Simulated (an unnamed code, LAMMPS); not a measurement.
# Charge trapping in glassy 58SiO2-12Al2O3-15Na2O-15K2O (mol %) (84 atoms), part 3 of 4

Does an extra electron or hole in glassy 58SiO2-12Al2O3-15Na2O-15K2O (mol %) (84 atoms) stay spread out, or do the atoms trap it?

unnamed code; Kohn-Sham DFT, PBE, PAW (set soft_2), plane waves.

The cell: 15 Si, 6 Al, 8 Na, 8 K and 47 O. The quench rate of 30 K/ps far exceeds what a furnace or splat quench reaches. The network of bonds at the start is that of the classical potential that made the cell. Only the Γ point is sampled, in a cell whose shortest periodic width is 11 Å.

So far. Step 6 (An extra electron, atoms relaxed): The relaxation converged after 5 steps, 0.0292 eV below its start, with a largest force component of 0.025 eV/Å. Step 6 (An extra electron, atoms relaxed): An extra electron, atoms relaxed: the energy stands 7.54 eV above that of the reference, with a moment of 0.98 μB.

**7. An extra electron, levels at the relaxed geometry**

A single point at the new geometry gives levels and spin density.

The input, input.yaml:

```yaml
crystal:
  lattice:
    - [10.53397, 0.0, 0.0]
    - [0.0, 10.53397, 0.0]
    - [0.0, 0.0, 10.53397]
  atoms:
    - { symbol: Si, position: [0.74622, 0.84595, 0.49661] }
    - { symbol: Si, position: [0.59559, 0.51763, 0.29393] }
    - { symbol: Si, position: [0.14939, 0.90823, 0.7883] }
    - { symbol: Si, position: [0.1565, 0.15832, 0.60494] }
    - { symbol: Si, position: [0.33845, 0.6913, 0.76813] }
    - { symbol: Si, position: [0.96252, 0.61135, 0.11851] }
    [... 72 atom lines left out ...]
    - { symbol: O, position: [0.79041, 0.39696, 0.61436] }
    - { symbol: O, position: [0.78728, 0.08796, 0.98837] }
    - { symbol: O, position: [0.71613, 0.54022, 0.80459] }
    - { symbol: O, position: [0.17594, 0.4214, 0.94137] }
    - { symbol: O, position: [0.17731, 0.01872, 0.67523] }
    - { symbol: O, position: [0.27195, 0.74012, 0.28993] }
total_charge: -1
kpoints:
  mp_grid: { grid: [1, 1, 1] }
hamiltonian:
  xc: pbe
scf:
  occupations: { method: fermi_dirac, width: 0.01 }
  lower_state_search: "off"
output:
  forces: true
  stress: true
  populations: true
  dos:
    method: { smearing: { sigma: 0.15 } }
    de: 0.1
    projected: { site_lists: { Al: [Al], K: [K], Na: [Na], O: [O], Si: [Si] } }
  eigenvalues: true
  write_density: true
  write_potential: true
  volumetric_format: npy
magnetization:
  spin_polarized: true
  initial_magnetization: 1
```

Launch:

```sh
$ dft run input.yaml --threads 4 --pin off --max-ram 8192MiB --backend cpu --events-out ev --progress --plain --runs-dir out
```

Numbers of over 12 decimals in the logs are rounded to 6 here.

The log of the run:

```text
[...]
Crystal: 84 atoms, lattice volume = 1168.897 Å³
Basis set: ecut = 420 eV, 22887 PW (Γ), exchange–correlation on 144×144×144 points (8 copies of the dense FFT grid, shifted against one another)
Bands: 337, of which v1, the nominal top of the filled ones, is band 253 counted from 1 (252 counted from 0)
Symmetry: 1 space group operations
[...]
k-points: 1
[...]
Starting moments: Σ|m| = 1 μB on 84 of 84 sites
[...]
SCF iter   1: F=—  HF=-63759.467258 eV  |F-HF|=—  |Δ(HF+E_count)|=         —  Δρ=4.25e-2 (↑4.17e-2 ↓4.25e-2)  dr2=1.25e2  dr2_m=1.80e-2  M=1.000 μB ∫|m|=1.006 μB  β_m=1.00  ethr=3.10e-3  ⟨swp⟩=6.0  Hψ=2882  notcnv=0  defer=138
[...]
SCF iter   2: F=—  HF=-63732.829590 eV  |F-HF|=—  |Δ(HF+E_count)|=         —  Δρ=2.50e-2 (↑2.49e-2 ↓2.50e-2)  dr2=5.18e1  dr2_m=2.96e-3  M=1.000 μB ∫|m|=1.035 μB  β_m=0.30  ethr=3.10e-3  ⟨swp⟩=2.0  Hψ=1258  notcnv=0  defer=160
[...]
SCF iter   8: F=—  HF=-63713.907292 eV  |F-HF|=—  |Δ(HF+E_count)|=   6.81e-3  Δρ=3.38e-4 (↑3.34e-4 ↓3.38e-4)  dr2=3.24e-3  dr2_m=2.84e-4  M=0.985 μB ∫|m|=1.009 μB  β_m=0.30  ethr=3.17e-6  ⟨swp⟩=3.0  Hψ=1044  notcnv=0  defer=156
[...]
SCF iter  10: F=—  HF=-63713.910778 eV  |F-HF|=—  |Δ(HF+E_count)|=   2.22e-3  Δρ=7.08e-5 (↑7.08e-5 ↓5.51e-5)  dr2=2.38e-4  dr2_m=2.97e-6  M=0.983 μB ∫|m|=1.013 μB  β_m=0.69  ethr=3.75e-7  ⟨swp⟩=3.0  Hψ=1019  notcnv=0  defer=156
[...]
SCF iter  15: F=-63713.912688 eV  HF=-63713.912688 eV  |F-HF|=9.12e-9  |Δ(HF+E_count)|=   1.59e-7  Δρ=1.23e-6 (↑1.23e-6 ↓1.09e-6)  dr2=6.81e-8  dr2_m=1.11e-9  M=0.979 μB ∫|m|=1.009 μB  β_m=0.81  ethr=1.98e-11  ⟨swp⟩=26.0  Hψ=6415  notcnv=0
SCF iter  16: F=-63713.912688 eV  HF=-63713.912688 eV  |F-HF|=4.58e-9  |Δ(HF+E_count)|=   2.45e-8  Δρ=6.11e-7 (↑6.11e-7 ↓6.05e-7)  dr2=2.08e-8  dr2_m=1.82e-10  M=0.979 μB ∫|m|=1.009 μB  ethr=1.35e-11  ⟨swp⟩=6.0  Hψ=3492  notcnv=0
SCF 1 converged in 16 iterations: F = -63713.912688 eV  dr2 = 2.08e-8
[...]
SCF converged after 16 iterations
Magnetization: 0.9786 μB (252.9893 up, 252.0107 down)
Absolute magnetization: 1.0104 μB (∫|ρ↑−ρ↓|, with the PAW one-centre terms)
[...]
Per-site moments (μB) at R_I (Å): [(0.000613143, 0.654232), (0.0019601, 0.669035), (0.0012432, 0.652828), (0.00126245, 0.657812), (0.00136362, 0.663679), [...]
Free energy (F): -63713.912688 eV
[...]
Internal energy: -63713.911505 eV  (E = F + TS)
E sigma→0 (E₀):  -63713.912096 eV
Entropy (-TS):   -0.001184 eV (-0.014 meV/atom)
Fermi energy:    7.494754 eV
[...]
Σ components = -63713.912688   (vs F -63713.912688, Δ=0.00e0)
--- Forces (eV/Å), atoms counted from 1 ---
  atom   1  Si    -0.00362909    -0.00079074    -0.01119946
  atom   2  Si    -0.01269973    -0.00511468    -0.00852716
  atom   3  Si     0.00295183     0.01050828     0.00306040
  atom   4  Si     0.00574661     0.01021862     0.00728028
[...]
atom  84  O      0.00886141    -0.00815267    -0.00252113
  max |Σ_I F_I| component: 5.84e-5 eV/Å
--- Stress (GPa, compression-positive) ---
        3.185809      -0.112042       0.995461
       -0.112049       1.059944      -0.227473
        0.995463      -0.227468       2.771677
  P = ⅓ Tr σ = 2.3391 GPa (23.391 kbar)
--- Band table (eV) ---
[...]
--- Löwdin populations: 84 sites ---
  site symbol       q [e]    m [muB]
     0     Si      2.4070     0.0031
     1     Si      2.2945     0.0087
     2     Si      2.3759     0.0041
[...]
83      O      6.9537     0.0031
  spilling = 0.009614 (of n_electrons = 505.000000)
```

Run time: 61 s. Hardware: 4 threads of AMD EPYC 7R43, shared host; peak memory 2.4 GiB; 3.9 min of CPU time.

An extra electron, levels at the relaxed geometry: the energy stands 7.54 eV above that of the reference, with a moment of 0.98 μB.

The levels nearest the highest filled one (over half full), pooled over k-points and spins:

```csv
level less the highest filled one (eV),occupation
-3.11,1
-2.93,1
-2.93,1
0,0.989
0.0905,0.011
1.29,0
1.53,0
1.69,0
```

Spin density in the ab plane at fractional z = 0.508, with atoms of Si and Na and K and O within 0.2 Å of it.

Values in units of 1e-3 e/Å³, 13 rows by 16 columns, each cell a mean:
```
 0.5  0.6  0.8  0.9  0.9  0.6  0.3  0.3  0.5  0.3  0.9  2.5  0.2  0.5  0.5  0.4
 0.5  0.6  0.8  0.9  0.7  0.3  0.3  0.2  0.5  0.6  0.6  0.3  0.3  0.3  0.2  0.3
 0.6  0.8  0.9  0.8  0.6  0.5  1.8  0.4  0.1  0.1  0.6  0.1  0.3  0.1  0.1  0.4
 0.7  0.8  0.9  0.9  0.8  0.5  0.4  0.2  0.2  0.3  2.6  0.5  0.5  0.6  0.6  0.6
 0.2  0.4  0.7  0.9  1.0  1.0  0.9  0.9  0.7  0.3  0.1  0.3  0.3  0.4  0.5  0.3
 2.9  0.4  0.4  0.7  0.9  1.1  1.3  1.4  1.4  0.9  0.5  0.5  0.3  0.5  0.2  0.2
 0.9  0.3  0.6  0.9  1.3  1.6  1.5  1.9  2.0  1.1  0.2  0.2  0.5  0.6  0.5  0.1
 0.5  0.9  1.3  1.6  2.0  1.6  2.5  1.5  1.9  1.4  0.7  0.5  0.5  0.7  0.6  0.5
 0.7  0.9  1.2  1.3  1.4  1.3  1.1  0.8  0.6  0.4  0.8  0.4  0.5  0.5  0.6  0.6
 0.2  0.4  0.7  0.3  1.3  0.5  0.9  0.8  0.0 -0.4 -0.2  1.1  0.5  0.2  0.5  0.4
 1.8  1.0  0.3  0.3  5.5  2.0  0.4  0.7  0.4  0.1  0.9  1.1  0.5  0.3  0.4  0.0
 0.0  0.3  0.9  0.9  0.3  0.2  0.2  0.2  0.4  0.9  1.2  0.6  0.4  0.4  0.4  0.1
 0.3  0.5  0.9  1.2  1.0  0.7  0.2  0.0  0.1  0.2  0.7  1.2  0.0  0.3  0.4  0.4
```
Columns run along a (10.5 Å), rows up along b (10.5 Å). Atoms in or near the plane, at fractional coordinates: Si at (0.75, 0.85), Si at (0.71, 0.33), Na at (0.41, 0.39), Na at (0.82, 0.59), K at (0.40, 0.81), O at (0.64, 0.74), O at (0.02, 0.55), O at (0.03, 0.15), O at (0.28, 0.20), O at (0.70, 0.99).

**8. Neutral at the geometry of the electron**

The neutral cell at the new geometry gives the energy of that geometry without the charge.

The input, input.yaml:

```yaml
crystal:
  lattice:
    - [10.53397, 0.0, 0.0]
    - [0.0, 10.53397, 0.0]
    - [0.0, 0.0, 10.53397]
  atoms:
    [... the 84 atom lines of step 7 ...]
kpoints:
  mp_grid: { grid: [1, 1, 1] }
hamiltonian:
  xc: pbe
scf:
  occupations: { method: fixed }
output:
  forces: true
  stress: true
  populations: true
  dos:
    method: { smearing: { sigma: 0.15 } }
    de: 0.1
    projected: { site_lists: { Al: [Al], K: [K], Na: [Na], O: [O], Si: [Si] } }
  eigenvalues: true
```

The log of the run:

```text
[...]
Crystal: 84 atoms, lattice volume = 1168.897 Å³
Basis set: ecut = 420 eV, 22887 PW (Γ), exchange–correlation on 144×144×144 points (8 copies of the dense FFT grid, shifted against one another)
Bands: 336, of which v1, the nominal top of the filled ones, is band 252 counted from 1 (251 counted from 0)
Symmetry: 1 space group operations
[...]
k-points: 1
[...]
SCF iter   1: F=—  HF=-63721.422255 eV  |F-HF|=—  |Δ(HF+E_count)|=         —  Δρ=1.87e-3  dr2=7.01e-2  ethr=1.77e-3  ⟨swp⟩=5.0  Hψ=1183  notcnv=0  defer=81
[...]
SCF iter   9: F=-63721.416241 eV  HF=-63721.416241 eV  |F-HF|=1.67e-8  |Δ(HF+E_count)|=   7.94e-8  Δρ=1.61e-6  dr2=2.88e-8  ethr=1.98e-11  ⟨swp⟩=16.0  Hψ=2175  notcnv=0
SCF 1 converged in 9 iterations: F = -63721.416241 eV  dr2 = 2.88e-8
[...]
SCF converged after 9 iterations
Free energy (F): -63721.416241 eV
[...]
Internal energy: -63721.416241 eV  (E = F + TS)
E sigma→0 (E₀):  -63721.416241 eV
Fermi energy:    4.691352 eV
[...]
--- Forces (eV/Å), atoms counted from 1 ---
  atom   1  Si     0.06236394     0.02716071    -0.03988942
  atom   2  Si    -0.05183796    -0.00673169     0.03227301
  atom   3  Si    -0.03490031     0.06504436     0.04400795
  atom   4  Si    -0.12449071    -0.12731501    -0.10221697
  atom   5  Si    -0.01380490     0.25886966     0.07688510
  atom   6  Si    -0.01998221     0.05418362     0.05475774
  atom   7  Si    -0.04541544     0.04178593     0.16953915
  atom   8  Si    -0.02460145    -0.07587773    -0.10790790
  atom   9  Si    -0.10253967     0.04896550     0.06058542
  atom  10  Si     0.14558882     0.13493108     0.07988267
  atom  11  Si    -0.00436229    -0.04499404    -0.04164501
  atom  12  Si     0.20878969    -0.03304042    -0.16711296
  atom  13  Si     0.04159334    -0.13264523     0.08969323
  atom  14  Si     0.16595622    -0.05552420    -0.00358307
[...]
atom  83  O      0.00714281     0.04068923     0.01087277
  atom  84  O      0.05346516    -0.08135337    -0.02688595
  max |Σ_I F_I| component: 3.79e-5 eV/Å
--- Stress (GPa, compression-positive) ---
        3.155932      -0.103076       1.023673
       -0.103083       0.976615      -0.233475
        1.023674      -0.233470       2.765410
  P = ⅓ Tr σ = 2.2993 GPa (22.993 kbar)
--- Band table (eV) ---
[...]
--- Löwdin populations: 84 sites ---
  site symbol       q [e]
     0     Si      2.4013
     1     Si      2.2864
     2     Si      2.3700
[...]
83      O      6.9470
  spilling = 0.009536 (of n_electrons = 504.000000)
```

Wall time 26 s (4 threads); peak memory 1.5 GiB.

Neutral at the geometry of the electron: the energy stands 0.0370 eV above that of the reference.

**9. An extra hole, atoms held**

The electron count changes by one with the atoms held: a vertical process, on a uniform background, with spin and a narrow Fermi–Dirac smearing. Its energy against the neutral cell hangs on the program's zero of potential.

Changes to input.yaml since step 8:

```diff
@@ -6,3 +6,4 @@
   atoms:
-    [... the 84 atom lines of step 7 ...]
+    [... the 84 atom lines of step 4 ...]
+total_charge: 1
 kpoints:
@@ -12,3 +13,4 @@
 scf:
-  occupations: { method: fixed }
+  occupations: { method: fermi_dirac, width: 0.01 }
+  lower_state_search: "off"
 output:
@@ -22 +24,7 @@
   eigenvalues: true
+  write_density: true
+  write_potential: true
+  volumetric_format: npy
+magnetization:
+  spin_polarized: true
+  initial_magnetization: 1
```

The log of the run:

```text
[...]
Crystal: 84 atoms, lattice volume = 1168.897 Å³
Basis set: ecut = 420 eV, 22887 PW (Γ), exchange–correlation on 144×144×144 points (8 copies of the dense FFT grid, shifted against one another)
Bands: 336, of which v1, the nominal top of the filled ones, is band 252 counted from 1 (251 counted from 0)
Symmetry: 1 space group operations
[...]
k-points: 1
[...]
Starting moments: Σ|m| = 1 μB on 84 of 84 sites
[...]
SCF iter   1: F=—  HF=-63775.405045 eV  |F-HF|=—  |Δ(HF+E_count)|=         —  Δρ=4.85e-2 (↑4.52e-2 ↓4.85e-2)  dr2=1.43e2  dr2_m=7.59e-1  M=1.000 μB ∫|m|=1.052 μB  β_m=1.00  ethr=3.10e-3  ⟨swp⟩=6.0  Hψ=2876  notcnv=0  defer=138
[...]
SCF iter   2: F=—  HF=-63745.111509 eV  |F-HF|=—  |Δ(HF+E_count)|=         —  Δρ=3.02e-2 (↑2.68e-2 ↓3.02e-2)  dr2=5.79e1  dr2_m=6.08e-1  M=0.126 μB ∫|m|=0.299 μB  β_m=0.30  ethr=3.10e-3  ⟨swp⟩=3.0  Hψ=1258  notcnv=0  defer=158
[...]
spin=Collinear: Kerker preconditioning applied to the charge; magnetization (m = ρ↑ − ρ↓) channel mixes plain (no charge-response kernel on spin).
SCF iter   3: F=—  HF=-63738.616734 eV  |F-HF|=—  |Δ(HF+E_count)|=    6.49e0  Δρ=2.21e-2 (↑2.00e-2 ↓2.21e-2)  dr2=3.95e1  dr2_m=3.53e-1  M=0.995 μB ∫|m|=1.065 μB  β_m=0.30  ethr=3.10e-3  ⟨swp⟩=2.0  Hψ=787  notcnv=0  defer=158
SCF iter   4: F=—  HF=-63733.959113 eV  |F-HF|=—  |Δ(HF+E_count)|=    4.66e0  Δρ=1.91e-2 (↑1.40e-2 ↓1.91e-2)  dr2=2.69e1  dr2_m=4.80e-1  M=0.717 μB ∫|m|=0.867 μB  β_m=0.30  ethr=3.10e-3  ⟨swp⟩=3.0  Hψ=858  notcnv=0  defer=158
[...]
SCF iter  17: F=—  HF=-63725.329169 eV  |F-HF|=—  |Δ(HF+E_count)|=   3.23e-2  Δρ=9.29e-3 (↑2.29e-3 ↓9.29e-3)  dr2=2.31e0  dr2_m=1.50e-1  M=0.996 μB ∫|m|=1.114 μB  β_m=0.30  ethr=1.35e-4  ⟨swp⟩=3.0  Hψ=718  notcnv=0  defer=154
[...]
spin-set hold released at iteration 17 (site moments' squared step at or under half its running peak, from the soft ceiling on): the magnetisation degrees of freedom join the quasi-Newton model from the next iteration; the mixer history was flushed
SCF iter  18: F=—  HF=-63725.387482 eV  |F-HF|=—  |Δ(HF+E_count)|=   5.83e-2  Δρ=1.18e-2 (↑1.49e-3 ↓1.18e-2)  dr2=2.15e0  dr2_m=3.91e-1  M=1.000 μB ∫|m|=1.164 μB  β_m=0.20  ethr=1.35e-4  ⟨swp⟩=2.5  Hψ=1017  notcnv=0  defer=154
SCF iter  19: F=—  HF=-63725.288885 eV  |F-HF|=—  |Δ(HF+E_count)|=   9.86e-2  Δρ=7.86e-3 (↑1.27e-3 ↓7.86e-3)  dr2=8.95e-1  dr2_m=1.99e-1  M=0.998 μB ∫|m|=1.135 μB  β_m=0.61  ethr=1.35e-4  ⟨swp⟩=2.0  Hψ=832  notcnv=0  defer=154
[...]
SCF iter  24: F=—  HF=-63725.260885 eV  |F-HF|=—  |Δ(HF+E_count)|=   8.06e-3  Δρ=3.74e-3 (↑2.14e-4 ↓3.74e-3)  dr2=3.34e-1  dr2_m=3.67e-2  M=1.000 μB ∫|m|=1.093 μB  β_m=0.39  ethr=1.14e-4  ⟨swp⟩=1.0  Hψ=518  notcnv=0  defer=154
[...]
SCF iter  26: F=—  HF=-63725.254910 eV  |F-HF|=—  |Δ(HF+E_count)|=   7.86e-3  Δρ=1.05e-3 (↑2.04e-4 ↓1.05e-3)  dr2=3.72e-2  dr2_m=3.11e-3  M=1.000 μB ∫|m|=1.082 μB  β_m=0.19  ethr=6.63e-5  ⟨swp⟩=2.0  Hψ=648  notcnv=0  defer=154
[...]
SCF iter  47: F=-63725.252171 eV  HF=-63725.252171 eV  |F-HF|=5.87e-9  |Δ(HF+E_count)|=  2.40e-10  Δρ=6.46e-7 (↑1.18e-7 ↓6.46e-7)  dr2=7.25e-9  dr2_m=1.19e-9  M=1.000 μB ∫|m|=1.082 μB  β_m=0.19  ethr=1.99e-12  ⟨swp⟩=4.5  Hψ=2846  notcnv=0
SCF iter  48: F=-63725.252171 eV  HF=-63725.252171 eV  |F-HF|=2.76e-10  |Δ(HF+E_count)|=  1.67e-10  Δρ=1.84e-7 (↑9.46e-8 ↓1.84e-7)  dr2=5.80e-10  dr2_m=1.18e-10  M=1.000 μB ∫|m|=1.082 μB  ethr=1.44e-12  ⟨swp⟩=4.5  Hψ=2490  notcnv=0
SCF 1 converged in 48 iterations: F = -63725.252171 eV  dr2 = 5.80e-10
[...]
SCF converged after 48 iterations
Magnetization: 0.9999 μB (251.9999 up, 251.0001 down)
Absolute magnetization: 1.0828 μB (∫|ρ↑−ρ↓|, with the PAW one-centre terms)
[...]
Per-site moments (μB) at R_I (Å): [(-8.514587083036809e-5, 0.654131), (-2.1912256187152716e-5, 0.668052), (-0.000222105, 0.652375), (-0.00013082, 0.657289), (-2.2087081167851012e-5, [...]
Free energy (F): -63725.252171 eV
[...]
Internal energy: -63725.237232 eV  (E = F + TS)
E sigma→0 (E₀):  -63725.244701 eV
Entropy (-TS):   -0.014939 eV (-0.178 meV/atom)
Fermi energy:    3.513432 eV
[...]
Σ components = -63725.252171   (vs F -63725.252171, Δ=0.00e0)
--- Forces (eV/Å), atoms counted from 1 ---
  atom   1  Si     0.04193498     0.03589257     0.04274551
  atom   2  Si    -0.11504721     0.03974069     0.03498568
  atom   3  Si    -0.05541560    -0.20659416    -0.39139398
  atom   4  Si     0.23985762     0.05539171     0.41211427
[...]
atom  84  O     -0.10581809     0.15375977     0.00005795
  max |Σ_I F_I| component: 7.33e-5 eV/Å
--- Stress (GPa, compression-positive) ---
        3.711956      -0.036224       1.121621
       -0.036231       1.765921      -0.150086
        1.121623      -0.150082       3.572246
  P = ⅓ Tr σ = 3.0167 GPa (30.167 kbar)
--- Band table (eV) ---
[...]
--- Löwdin populations: 84 sites ---
  site symbol       q [e]    m [muB]
     0     Si      2.3969    -0.0014
     1     Si      2.2820    -0.0003
     2     Si      2.3579    -0.0021
[...]
83      O      6.9381     0.0216
  spilling = 0.009367 (of n_electrons = 503.000000)
```

It took 1.7 min on 4 threads; peak memory 2.4 GiB; 6.6 min of CPU time.

An extra hole, atoms held: the energy stands 3.80 eV below that of the reference, with a moment of 1.00 μB.

The levels nearest the highest filled one (over half full), pooled over k-points and spins:

```csv
level less the highest filled one (eV),occupation
-0.0844,1
-0.0609,0.999
-0.0191,0.941
0,0.702
0.0145,0.357
4.18,0
4.19,0
5.74,0
```

Spin density in the ab plane at fractional z = 0.496, with atoms of Si and Na and K and O within 0.2 Å of it.

Values in units of 1e-2 e/Å³, 13 rows by 16 columns, each cell a mean:
```
0.0 0.0 0.0 0.0 0.0 0.0 0.0 0.0 0.0 0.0 0.2 0.2 0.0 0.0 0.0 0.0
0.0 0.0 0.0 0.0 0.0 0.0 0.0 0.0 0.0 0.0 0.0 0.0 0.0 0.0 0.0 0.0
0.0 0.0 0.0 0.0 0.0 0.0 0.0 0.0 0.0 0.3 0.4 0.0 0.0 0.0 0.0 0.0
0.0 0.0 0.0 0.0 0.0 0.0 0.0 0.0 0.0 0.3 3.3 0.9 0.0 0.0 0.0 0.0
0.3 0.2 0.0 0.0 0.0 0.0 0.0 0.0 0.0 0.0 0.3 0.1 0.0 0.0 0.0 0.0
2.1 0.8 0.0 0.0 0.0 0.0 0.0 0.0 0.0 0.0 0.0 0.0 0.0 0.0 0.0 0.2
1.0 0.0 0.0 0.0 0.0 0.0 0.0 0.0 0.0 0.0 0.0 0.0 0.0 0.0 0.0 0.4
0.0 0.0 0.0 0.0 0.0 0.0 0.0 0.0 0.0 0.0 0.0 0.0 0.0 0.0 0.0 0.0
0.0 0.0 0.0 0.0 0.0 0.0 0.0 0.0 0.0 0.0 0.0 0.0 0.1 0.0 0.0 0.0
0.0 0.0 0.0 0.1 0.2 0.1 0.0 0.0 0.0 0.0 0.0 0.0 0.1 0.0 0.0 0.0
0.7 0.6 0.0 0.4 1.2 0.3 0.0 0.0 0.0 0.0 0.0 0.0 0.0 0.0 0.0 0.0
0.8 0.6 0.0 0.0 0.0 0.0 0.0 0.3 0.2 0.0 0.0 0.0 0.0 0.0 0.0 0.0
0.0 0.0 0.0 0.0 0.0 0.0 0.0 0.4 0.2 0.0 0.0 0.3 0.1 0.0 0.0 0.0
```
Columns run along a (10.5 Å), rows up along b (10.5 Å). Atoms in or near the plane, at fractional coordinates: Si at (0.75, 0.85), Si at (0.71, 0.33), Na at (0.41, 0.39), Na at (0.82, 0.60), K at (0.40, 0.81), O at (0.64, 0.74), O at (0.02, 0.55), O at (0.28, 0.20), O at (0.70, 0.99).

(Continued in part 4 of 4.)

[Logs are printed without paths, hosts, clocks, repeated set-up lines and the standing remarks that a program may print on its own settings, such as how far it seeks lower states.]

[Hosts, paths, dates, database ids (printed as entryN), source tags and the programs' standing remarks are cut or masked in the printed files.]
